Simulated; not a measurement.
# BiBr3 bilayer, AB: dipole of the cell against applied field, fitted and tested on a withheld row

System: BiBr3 bilayer, AB, 12 Br and 4 Bi in the cell. Cell as run: a = 7.158, b = 7.158, c = 27.757 Å, angles 90.0, 90.0, 120.0°, 16 atoms. From the study “BiBr3 bilayer (AB) in a perpendicular field”.

Method: plane-wave DFT, PBE-D3(BJ), built-in PAW; response to a field along the normal, atoms held. The program's warnings: xc potential rough in thin density. Semilocal functionals give gaps that are too small, and excitons are not included. Spin-orbit coupling is left out, which matters for the bands of elements this heavy.

Computed values, one withheld:

| applied field (V/Å) | dipole of the cell (e·Å) |
| --- | --- |
| -0.25 | -0.597 |
| -0.03 | -0.072 |
| 0 | 0.000 |
| 0.03 | 0.072 |
| 0.15 | ? |
| 0.25 | 0.597 |

Choose a law, fit it, and give the withheld dipole of the cell (applied field = 0.15 V/Å).

**Law.** In a weak field the induced dipole is proportional to the field, so the points should lie on a straight line whose intercept is the permanent dipole. In symbols, p = c0 + c1 F, with dipole of the cell in e·Å.

**Fit.** Least squares on 5 rows: the means are 0 for F and 0 for the value; the sums about the means are Sxx = 0.1268 and Sxy = 0.30282. So c1 = Sxy/Sxx = 2.38817 and c0 = 0 − c1 × 0 = 0.

| applied field (V/Å) | computed | fit | computed − fit |
| --- | --- | --- | --- |
| -0.25 | -0.597 | -0.5970 | 0.0000 |
| -0.03 | -0.072 | -0.0716 | -0.0004 |
| 0 | 0.000 | 0.0000 | 0.0000 |
| 0.03 | 0.072 | 0.0716 | 0.0004 |
| 0.25 | 0.597 | 0.5970 | 0.0000 |

The slope, 2.39 e Å²/V, is the response of the cell; times 14.40 eV Å it is a polarisability volume α of 34.4 Å³. Over the cell's area of 44.37 Å², 4πα/A = 9.74 Å, which in a slab model is d (1 − 1/ε).

**Prediction.** At applied field = 0.15 V/Å the law predicts 0.3582 e·Å. The computed value is 0.358 e·Å, within one unit of its last digit of the prediction. The row lies between fitted rows, so this is an interpolation. The miss is of the size of the rounding of the printed values.

Measured cost of this study's runs, whether or not they are used above (PBE-D3(BJ), BiBr3, 16 atoms, k-mesh 12×12×1, cutoff 420 eV), all on 4 threads of Arm Neoverse V1, shared host:

| run | runs | wall time |
| --- | --- | --- |
| SCF, bands and DOS | 2 | 4.3 to 4.5 min each |
| SCF and bands | 4 | 3.9 to 4 min each |

[Hosts, paths, dates, database ids (printed as entryN), source tags and the programs' standing remarks are cut or masked in the printed files.]

[Maps of the electrostatic potential energy from the program leave out the sawtooth potential of an applied field or a dipole correction, so their vacuum need not be flat; planar profiles and work functions include it.]
